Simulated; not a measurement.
# Mg on Zr(0001): change of the work function, part 3 of 4

How does Mg on the fcc site change the work function of Zr(0001) as the layer fills?

Plane-wave DFT, PBE, built-in PAW.

So far, work function, upper face (eV): step 2 (the clean slab) 4.17; step 3 (37 atoms, coverage 0.111 ML, cell 3x3) 3.67.

## 4. Adsorbate added, k-mesh 6×6×1, coverage 0.25 ML

System of this step: Mg/Zr(0001). The cell holds 17 atoms: 16 Zr and 1 Mg. Its edges and angles: a = 6.460 Å, b = 6.460 Å, c = 28.352 Å, α = 90.0°, β = 90.0°, γ = 60.0°. Vacuum lies along c.

Another coverage, to see how the dipoles act on each other as their distance changes.

Contents of input.yaml:

```yaml
crystal:
  lattice:
    - [6.46, 0.0, 0.0]
    - [3.23, 5.5945241084, 0.0]
    - [0.0, 0.0, 28.3522142783]
  atoms:
    - { symbol: Zr, position: [0.3333333333, 0.3333333333, 0.3174355241] }
    - { symbol: Zr, position: [0.0, 0.0, 0.4081760559] }
    - { symbol: Zr, position: [0.3333333333, 0.3333333333, 0.5024284473] }
    - { symbol: Zr, position: [0.0, 0.0, 0.5884765869] }
    - { symbol: Zr, position: [0.3333333333, 0.8333333333, 0.3174355241] }
    - { symbol: Zr, position: [0.0, 0.5, 0.4081760559] }
    - { symbol: Zr, position: [0.3333333333, 0.8333333333, 0.5024284473] }
    - { symbol: Zr, position: [0.0, 0.5, 0.5884765869] }
    - { symbol: Zr, position: [0.8333333333, 0.3333333333, 0.3174355241] }
    - { symbol: Zr, position: [0.5, 0.0, 0.4081760559] }
    - { symbol: Zr, position: [0.8333333333, 0.3333333333, 0.5024284473] }
    - { symbol: Zr, position: [0.5, 0.0, 0.5884765869] }
    - { symbol: Zr, position: [0.8333333333, 0.8333333333, 0.3174355241] }
    - { symbol: Zr, position: [0.5, 0.5, 0.4081760559] }
    - { symbol: Zr, position: [0.8333333333, 0.8333333333, 0.5024284473] }
    - { symbol: Zr, position: [0.5, 0.5, 0.5884765869] }
    - { symbol: Mg, position: [0.1666666667, 0.1666666667, 0.6825644759] }
kpoints:
  mp_grid: { grid: [6, 6, 1] }
hamiltonian:
  xc: pbe
scf:
  occupations: { method: fermi_dirac, width: 0.1 }
  convergence: { dr2_threshold: 1.0e-08 }
efield:
  axis: 3
  dipole_correction: true
  ramp_position: 0.97
  ramp_width: 0.06
relax:
  f_tol: 0.02
  max_steps: 60
  constraints: [{ sites: [0, 1, 4, 5, 8, 9, 12, 13] }]
output:
  dos: { projected: true, e_range: [-8, 4] }
  write_potential: true
  write_density: true
  volumetric_format: npy
  elf: true
```

Run with:

```
$ dft run input.yaml --threads 4 --pin off --max-ram 16384MiB --backend cpu --events-out ev --progress --plain --runs-dir out
```

Numbers of over 12 decimals in the logs are rounded to 6 here.

The log of the run:

```text
[...]
Crystal: 17 atoms, lattice volume = 1024.667 Å³
Basis set: ecut = 420 eV, 20075 PW (Γ), exchange–correlation on 90×90×384 points (8 copies of the dense FFT grid, shifted against one another)
Bands: 122, of which v1, the nominal top of the filled ones, is band 101 counted from 1 (100 counted from 0)
Symmetry: 6 space group operations
[...]
k-points: 7 of 36 (time reversal used)
[...]
SCF iter   1: F=—  HF=-68858.153067 eV  |F-HF|=—  |Δ(HF+E_count)|=         —  Δρ=4.29e-3  dr2=1.74e0  ethr=1.77e-3  p=0.215 e·Å  D=3.79e-2 V/Å  ΔV_dip=-1.07 eV  dr2_dipole=2.71e-2  V_vac-E_F(+/−)=3.03/4.11 eV  ⟨swp⟩=11.3  Hψ=4199  notcnv=0
[...]
SCF iter  10: F=-68858.107686 eV  HF=-68858.107686 eV  |F-HF|=6.40e-10  |Δ(HF+E_count)|=   9.11e-9  Δρ=2.49e-7  dr2=1.82e-9  ethr=4.95e-12  p=0.201 e·Å  D=3.54e-2 V/Å  ΔV_dip=-1.00 eV  dr2_dipole=1.14e-11  V_vac-E_F(+/−)=3.17/4.18 eV  ⟨swp⟩=10.0  Hψ=5592  notcnv=0
SCF 1 converged in 10 iterations: F = -68858.107686 eV  dr2 = 1.82e-9
[...]
relax step   1: F+E_penalty+E_count = -68858.10768588 eV  Δ(F+E_penalty+E_count) = +0.000e0 eV  max|allowed force component| = 5.388e-1 eV/Å  Δτ_max = 0.0000 Å  (10 SCF iters, accepted)
[...]
SCF iter  10: F=-68858.190498 eV  HF=-68858.190498 eV  |F-HF|=1.60e-10  |Δ(HF+E_count)|=   1.80e-8  Δρ=4.11e-7  dr2=4.12e-9  ethr=4.95e-12  p=0.203 e·Å  D=3.58e-2 V/Å  ΔV_dip=-1.02 eV  dr2_dipole=3.73e-11  V_vac-E_F(+/−)=3.17/4.18 eV  ⟨swp⟩=10.6  Hψ=6523  notcnv=0
SCF 2 converged in 10 iterations: F = -68858.190498 eV  dr2 = 4.12e-9
relax step   2: F+E_penalty+E_count = -68858.19049757 eV  Δ(F+E_penalty+E_count) = -8.281e-2 eV  max|allowed force component| = 3.762e-1 eV/Å  Δτ_max = 0.1946 Å  (10 SCF iters, accepted)
[...]
SCF iter   1: F=—  HF=-68858.233874 eV  |F-HF|=—  |Δ(HF+E_count)|=         —  Δρ=1.76e-3  dr2=8.47e-1  ethr=1.85e-4  p=0.203 e·Å  D=3.58e-2 V/Å  ΔV_dip=-1.02 eV  dr2_dipole=3.06e-1  V_vac-E_F(+/−)=3.18/4.20 eV  ⟨swp⟩=1.1  Hψ=2637  notcnv=0
[...]
eigensolver tolerance schedule calibrated: the retry pair's looser diagonalisation under-reported the residual by θ = 0.56 (0.46/decade); ethr = c·dr2/N_el runs at the constant in force after the calibration composes with the one it found (an armed cap, an earlier calibration), c = 4.8e-3
[...]
SCF iter   2: F=—  HF=-68858.219696 eV  |F-HF|=—  |Δ(HF+E_count)|=   1.42e-2  Δρ=5.80e-4  dr2=1.09e-2  ethr=2.01e-5  p=0.202 e·Å  D=3.57e-2 V/Å  ΔV_dip=-1.01 eV  dr2_dipole=2.14e-3  V_vac-E_F(+/−)=3.17/4.18 eV  ⟨swp⟩=2.7  Hψ=1600  notcnv=0
[...]
SCF iter   9: F=-68858.218738 eV  HF=-68858.218738 eV  |F-HF|=9.90e-10  |Δ(HF+E_count)|=   1.85e-8  Δρ=2.91e-7  dr2=1.89e-9  ethr=1.00e-12  p=0.193 e·Å  D=3.41e-2 V/Å  ΔV_dip=-0.97 eV  dr2_dipole=4.54e-12  V_vac-E_F(+/−)=3.21/4.18 eV  ⟨swp⟩=10.4  Hψ=6230  notcnv=0
SCF 3 converged in 9 iterations: F = -68858.218738 eV  dr2 = 1.89e-9
relax step   3: F+E_penalty+E_count = -68858.21873846 eV  Δ(F+E_penalty+E_count) = -2.824e-2 eV  max|allowed force component| = 2.205e-1 eV/Å  Δτ_max = 0.1942 Å  (9 SCF iters, accepted)
[...]
relax step   4: F+E_penalty+E_count = -68858.22666710 eV  Δ(F+E_penalty+E_count) = -7.929e-3 eV  max|allowed force component| = 4.590e-2 eV/Å  Δτ_max = 0.0270 Å  (9 SCF iters, accepted)
[...]
relax step   5: F+E_penalty+E_count = -68858.22634511 eV  Δ(F+E_penalty+E_count) = +3.220e-4 eV  max|allowed force component| = 2.732e-2 eV/Å  Δτ_max = 0.0300 Å  (8 SCF iters, rejected (line search))
SCF iter   1: F=—  HF=-68858.229709 eV  |F-HF|=—  |Δ(HF+E_count)|=         —  Δρ=6.69e-4  dr2=9.91e-2  ethr=3.36e-4  p=0.200 e·Å  D=3.54e-2 V/Å  ΔV_dip=-1.00 eV  dr2_dipole=1.69e-2  V_vac-E_F(+/−)=3.18/4.18 eV  ⟨swp⟩=2.1  Hψ=1274  notcnv=0
[...]
SCF iter   8: F=-68858.227422 eV  HF=-68858.227422 eV  |F-HF|=1.62e-9  |Δ(HF+E_count)|=   8.22e-9  Δρ=2.63e-7  dr2=2.12e-9  ethr=4.95e-12  p=0.201 e·Å  D=3.55e-2 V/Å  ΔV_dip=-1.01 eV  dr2_dipole=3.26e-10  V_vac-E_F(+/−)=3.18/4.18 eV  ⟨swp⟩=10.0  Hψ=5912  notcnv=0
SCF 6 converged in 8 iterations: F = -68858.227422 eV  dr2 = 2.12e-9
relax step   6: F+E_penalty+E_count = -68858.22742206 eV  Δ(F+E_penalty+E_count) = -7.550e-4 eV  max|allowed force component| = 3.556e-3 eV/Å  Δτ_max = 0.0119 Å  (8 SCF iters, accepted)
[...]
WARN: The output density's exchange-correlation potential varies sharply where the density is thin. Do not read a vacuum level from v_tot or v_xc, or from such a field of the output density. On a cell that repeats whose density bears no net charge and no dipole along the vacuum's axis use v_es (v_loc + v_h of the components); under efield.dipole_correction with no amplitude use v_es + v_field, which holds any externa [...]
SCF converged after 8 iterations
Free energy (F): -68858.227422 eV
[...]
Internal energy: -68857.333892 eV  (E = F + TS)
E sigma→0 (E₀):  -68857.780657 eV
Entropy (-TS):   -0.893530 eV (-52.561 meV/atom)
Fermi energy:    3.037803 eV
Dipole field:    D = 0.035483 V/Å  (p = 0.200927 e·Å, saw-weighted, corrected)
Work function:   Φ+ = 3.1757 eV   Φ− = 4.1817 eV
[...]
--- Forces (eV/Å), atoms counted from 1 ---
  atom   1  Zr    -0.00591380    -0.00341434     0.42782412
  atom   2  Zr     0.01534294     0.00885825    -0.45910033
  atom   3  Zr    -0.00120619    -0.00069640     0.00012799
  atom   4  Zr    -0.00135728    -0.00078363    -0.00073260
  atom   5  Zr     0.00000000     0.00682867     0.42782412
  atom   6  Zr    -0.00000000    -0.01771651    -0.45910033
  atom   7  Zr     0.00000000     0.00139279     0.00012799
  atom   8  Zr     0.00000000     0.00156725    -0.00073260
  atom   9  Zr     0.00591380    -0.00341434     0.42782412
  atom  10  Zr    -0.01534294     0.00885825    -0.45910033
  atom  11  Zr     0.00120619    -0.00069640     0.00012799
  atom  12  Zr     0.00135728    -0.00078363    -0.00073260
  atom  13  Zr     0.00000000    -0.00000000     0.38231438
  atom  14  Zr    -0.00000000     0.00000000    -0.29356354
  atom  15  Zr     0.00000000    -0.00000000     0.00125511
  atom  16  Zr     0.00000000     0.00000000     0.00207890
  atom  17  Mg     0.00000000    -0.00000000     0.00355586
  max |Σ_I F_I| component: 1.74e-6 eV/Å
--- Band table (eV; the first three rows and the last of 7) ---
  k-point 0: bands = [... 97 lower, 3.0556, 3.4748, 3.6089, 3.6768, 3.7283, 3.7283, 3.8370, 3.8370, ... 17 higher]
  k-point 1: bands = [... 97 lower, 3.0229, 3.3536, 3.3631, 3.4647, 3.4862, 3.5094, 3.6290, 3.6863, ... 17 higher]
  k-point 2: bands = [... 97 lower, 2.8817, 2.9043, 3.0443, 3.0478, 3.0740, 3.1552, 3.2585, 3.3733, ... 17 higher]
  k-point 6: bands = [... 97 lower, 2.5650, 2.5753, 2.6093, 2.6094, 2.6222, 2.9418, 3.0841, 3.0921, ... 17 higher]
--- Relaxed structure (6 steps of the walk, 5 accepted, 0 SCFs on fresh bases) ---
  F+E_penalty+E_count = -68858.22742206 eV   max|allowed force component| = 3.556e-3 eV/Å
  atoms:
    - { symbol: Zr, position: [0.333333, 0.333333, 0.3174355241] }
    - { symbol: Zr, position: [2.66671216701714e-17, 2.66671216701714e-17, 0.408176] }
    - { symbol: Zr, position: [0.334807, 0.334807, 0.502533] }
    - { symbol: Zr, position: [-0.00138345, -0.00138345, 0.588350] }
    - { symbol: Zr, position: [0.333333, 0.833333, 0.3174355241] }
    - { symbol: Zr, position: [0.0, 0.5, 0.408176] }
    - { symbol: Zr, position: [0.334807, 0.830387, 0.502533] }
    - { symbol: Zr, position: [-0.00138345, 0.502767, 0.588350] }
    - { symbol: Zr, position: [0.833333, 0.333333, 0.3174355241] }
    - { symbol: Zr, position: [0.5, 2.66671216701714e-17, 0.408176] }
    - { symbol: Zr, position: [0.830387, 0.334807, 0.502533] }
    - { symbol: Zr, position: [0.502767, -0.00138345, 0.588350] }
    - { symbol: Zr, position: [0.833333, 0.833333, 0.3174355241] }
    - { symbol: Zr, position: [0.500000, 0.5, 0.408176] }
    - { symbol: Zr, position: [0.833333, 0.833333, 0.498707] }
    - { symbol: Zr, position: [0.500000, 0.5, 0.594700] }
    - { symbol: Mg, position: [0.166667, 0.166667, 0.674730] }
```

It took 2.2 min on 4 threads of Arm Neoverse V2, shared host; peak memory 2.9 GiB; 8.5 min of CPU time.

Relaxation path:

| step | energy less that of the first step (eV) | largest force component (eV/Å) |
| --- | --- | --- |
| 1 | 0.0000 | 0.5388 |
| 2 | -0.0828 | 0.3762 |
| 3 | -0.1111 | 0.2205 |
| 4 | -0.1190 | 0.0459 |
| 5 | -0.1187 | 0.0273 |
| 6 | -0.1197 | 0.0036 |

Relaxation step 5 was tried and not accepted.

Forces are held to the 6 operations that the run works with; a distortion that breaks them can't arise in this run.

The atoms that moved most (Å):

| atom | dx | dy | dz | length |
| --- | --- | --- | --- | --- |
| Mg17 | 0.000 | 0.000 | -0.222 | 0.222 |
| Zr16 | 0.000 | 0.000 | 0.176 | 0.176 |
| Zr15 | 0.000 | 0.000 | -0.105 | 0.105 |
| Zr3 | 0.014 | 0.008 | 0.003 | 0.017 |
| Zr7 | 0.000 | -0.016 | 0.003 | 0.017 |
| Zr11 | -0.014 | 0.008 | 0.003 | 0.017 |
| Zr8 | 0.000 | 0.015 | -0.004 | 0.016 |
| Zr4 | -0.013 | -0.008 | -0.004 | 0.016 |

Final coordinates:

```cif
data_structure
_symmetry_space_group_name_H-M 'P 1'
_symmetry_Int_Tables_number 1
_cell_length_a 6.4600
_cell_length_b 6.4600
_cell_length_c 28.3522
_cell_angle_alpha 90.000
_cell_angle_beta 90.000
_cell_angle_gamma 60.000
_cell_volume 1024.67
loop_
_atom_site_label
_atom_site_type_symbol
_atom_site_fract_x
_atom_site_fract_y
_atom_site_fract_z
_atom_site_occupancy
Zr1 Zr 0.33333 0.33333 0.31744 1
Zr2 Zr 0.00000 0.00000 0.40818 1
Zr3 Zr 0.33481 0.33481 0.50253 1
Zr4 Zr 0.99862 0.99862 0.58835 1
Zr5 Zr 0.33333 0.83333 0.31744 1
Zr6 Zr 0.00000 0.50000 0.40818 1
Zr7 Zr 0.33481 0.83039 0.50253 1
Zr8 Zr 0.99862 0.50277 0.58835 1
Zr9 Zr 0.83333 0.33333 0.31744 1
Zr10 Zr 0.50000 0.00000 0.40818 1
Zr11 Zr 0.83039 0.33481 0.50253 1
Zr12 Zr 0.50277 0.99862 0.58835 1
Zr13 Zr 0.83333 0.83333 0.31744 1
Zr14 Zr 0.50000 0.50000 0.40818 1
Zr15 Zr 0.83333 0.83333 0.49871 1
Zr16 Zr 0.50000 0.50000 0.59470 1
Mg17 Mg 0.16667 0.16667 0.67473 1
```

This step gave:

| Property | Result |
| --- | --- |
| energy at zero smearing | -68857.7807 eV |
| work function, upper face | 3.176 eV |
| dipole along the normal | 0.2009 e·Å |
| step between the vacuum levels | -1.006 eV |

The density of states has structure finer than the step of the table below, so its rows give means over 0.25 eV, whole bins alone (the curve runs from -8 to 1.08 eV). Peaks (eV: height): -1.140: 39.3, -0.990: 54.5, -0.810: 62.5, 0.210: 47.4, 0.270: 39.6, 0.780: 41.4, 1.020: 44.5.

Table of density of states by energy, zero at the Fermi level; means over each step:

energy (eV), density of states (states/eV a cell) and a bar:
```
    -5.50        0.0 
    -5.25        0.3 
    -5.00        1.1 #
    -4.75        1.2 #
    -4.50        1.5 #
    -4.25        2.5 ##
    -4.00        3.4 ###
    -3.75        3.0 ###
    -3.50        3.7 ####
    -3.25        7.3 #######
    -3.00        5.2 #####
    -2.75       14.8 ##############
    -2.50       16.0 ################
    -2.25       20.4 ####################
    -2.00       24.7 ########################
    -1.75       18.2 ##################
    -1.50       17.1 #################
    -1.25       19.2 ###################
    -1.00       26.7 ##########################
    -0.75       29.0 ############################
    -0.50       13.0 #############
    -0.25       23.1 ######################
     0.00       25.2 #########################
     0.25       30.8 ##############################
     0.50       29.6 #############################
     0.75       30.8 ##############################
```

Projected DOS per atom over height of the atomic layer and energy from the Fermi level. Layers: Zr4 Zr4 Zr4 Zr4 Mg from below.

Ten even steps from '_' (0.00 states/eV) to '@' (2.23 states/eV), each cell a mean:
```
%%%%##%%..
@@++**%%..
@@++++%%..
##====**__
**##****__
**++++**__
--======::
++****++::
--++++==..
::----::::
..........
______..__
__________
__________
__________
__________
__________
__________
__________
__________
__________
__________
```
Columns: height of the atomic layer (Å) from 9 to 19.1; rows upwards: energy from the Fermi level (eV) from -7.96 to 1.04.

ELF in the ca plane at fractional y = 0.000, with atoms of Zr within 0.2 Å of it. It is the smooth field of the valence electrons, not physical close to the nuclei.

Values, 9 rows by 16 columns, each cell a mean:
```
0.32 0.66 0.46 0.40 0.46 0.36 0.63 0.54 0.15 0.25 0.17 0.05 0.01 0.00 0.00 0.00
0.28 0.26 0.26 0.21 0.25 0.26 0.27 0.23 0.27 0.14 0.04 0.01 0.00 0.00 0.00 0.00
0.31 0.22 0.30 0.21 0.29 0.28 0.24 0.24 0.32 0.14 0.03 0.01 0.00 0.00 0.00 0.00
0.28 0.65 0.39 0.33 0.35 0.31 0.62 0.47 0.15 0.20 0.12 0.03 0.00 0.00 0.00 0.00
0.39 0.52 0.54 0.51 0.65 0.43 0.54 0.59 0.23 0.51 0.46 0.19 0.03 0.00 0.00 0.00
0.25 0.52 0.30 0.28 0.24 0.27 0.47 0.34 0.41 0.39 0.70 0.45 0.08 0.01 0.00 0.00
0.34 0.22 0.33 0.21 0.33 0.27 0.28 0.34 0.42 0.07 0.64 0.57 0.13 0.01 0.00 0.00
0.26 0.38 0.26 0.24 0.22 0.25 0.36 0.28 0.43 0.27 0.69 0.49 0.10 0.01 0.00 0.00
0.37 0.58 0.51 0.48 0.58 0.41 0.59 0.57 0.27 0.56 0.55 0.25 0.04 0.00 0.00 0.00
```
Columns run along c (16.0 Å, from fractional 0.35 to 0.92 of the cell), rows up along a (6.5 Å). Atoms in or near the plane, at fractional coordinates: Zr at (0.41, 0.00), Zr at (0.59, 0.00), Zr at (0.41, 0.50), Zr at (0.59, 0.50).

Valence density in the ca plane at fractional y = 0.000, with atoms of Zr within 0.2 Å of it. It is the smooth field of the valence electrons, not physical close to the nuclei.

Ten steps, logarithmic in the rise over the least value, from '0' (0.0 e/Å³) to '9' (3.9 e/Å³), each cell a mean:
```
34799985333333447999852111000000000000000000
34588864333443345898642110000000000000000000
33455543334544334555432100000000000000000000
33333333345654333333321100000000000000000000
33333333345654333333321100000000000000000000
33455543334544334565432100000000000000000000
34689864333443345898742110000000000000000000
34799985333333447999852111000000000000000000
35899985333333447999963211100000000000000000
34799975333333346999853221110000000000000000
33467753333444334677533222111000000000000000
33344433334554333444333322211000000000000000
33333333334665433333333333211000000000000000
33344433334554333444333322211000000000000000
33467753333444334677533222111000000000000000
34799975333333346999853221110000000000000000
35899986333333457999963211100000000000000000
```
Columns run along c (16.0 Å, from fractional 0.35 to 0.92 of the cell), rows up along a (6.5 Å). Atoms in or near the plane, at fractional coordinates: Zr at (0.41, 0.00), Zr at (0.59, 0.00), Zr at (0.41, 0.50), Zr at (0.59, 0.50).

Electrostatic potential energy in the ca plane at fractional y = 0.000, with atoms of Zr within 0.2 Å of it. With pseudopotentials it is smooth inside the atoms' cores, unlike the true potential.

Ten even steps from '0' (-62 eV) to '9' (7 eV), each cell a mean:
```
98500037999999985000379999999999999999999999
98742368999999997423689999999999999999999999
99887789998888998877899999999999999999999999
99999999987778999999999999999999999999999999
99999999987778999999999999999999999999999999
99887789998888998877899999999999999999999999
98742368999999987423689999999999999999999999
98510037999999985100379999999999999999999999
98400037999999985000279999999999999999999999
98620158999999986201489999999999999999999999
99865678999889998656789999999999999999999999
99988899998778999888999988899999999999999999
99999999998778899999999988889999999999999999
99988899998778999888999988899999999999999999
99865678999889998756789999999999999999999999
98620158999999986201479999999999999999999999
98400037999999985000279999999999999999999999
```
Columns run along c (16.0 Å, from fractional 0.35 to 0.92 of the cell; values clipped at the 3rd and 97th percentile), rows up along a (6.5 Å). Atoms in or near the plane, at fractional coordinates: Zr at (0.41, 0.00), Zr at (0.59, 0.00), Zr at (0.41, 0.50), Zr at (0.59, 0.50).

The relaxation took 6 steps and lowered the energy by 0.12 eV; the largest force on the free atoms ends at 0.0036 eV/Å.

By hand: a sheet of dipoles makes a step −p/(ε₀A) in the electron's potential. With e/ε₀ = 180.95 V·Å, p = 0.2009 e·Å and A = 36.14 Å², that is −180.95 × (0.2009) / 36.14 = -1.006 eV, and the two vacuum levels of the run differ by -1.006 eV.

The covered face has 3.18 eV, -0.99 eV against the clean one; the bare back face has moved by +0.00 eV, a measure of how thin the slab is.

(Part 3 of 4 ends here.)

[Logs are printed without paths, hosts, clocks, repeated set-up lines and the standing remarks that a program may print on its own settings, such as how far it seeks lower states.]

[Hosts, paths, dates, database ids (printed as entryN), source tags and the programs' standing remarks are cut or masked in the printed files.]

[Maps of the electrostatic potential energy from the program leave out the sawtooth potential of an applied field or a dipole correction, so their vacuum need not be flat; planar profiles and work functions include it.]

[The density of states shown here was stored with 400 of the rows of the run's finer table, so its peaks can read low, often by over a quarter, or be missed, and its means over a window can be off by a tenth or more.]
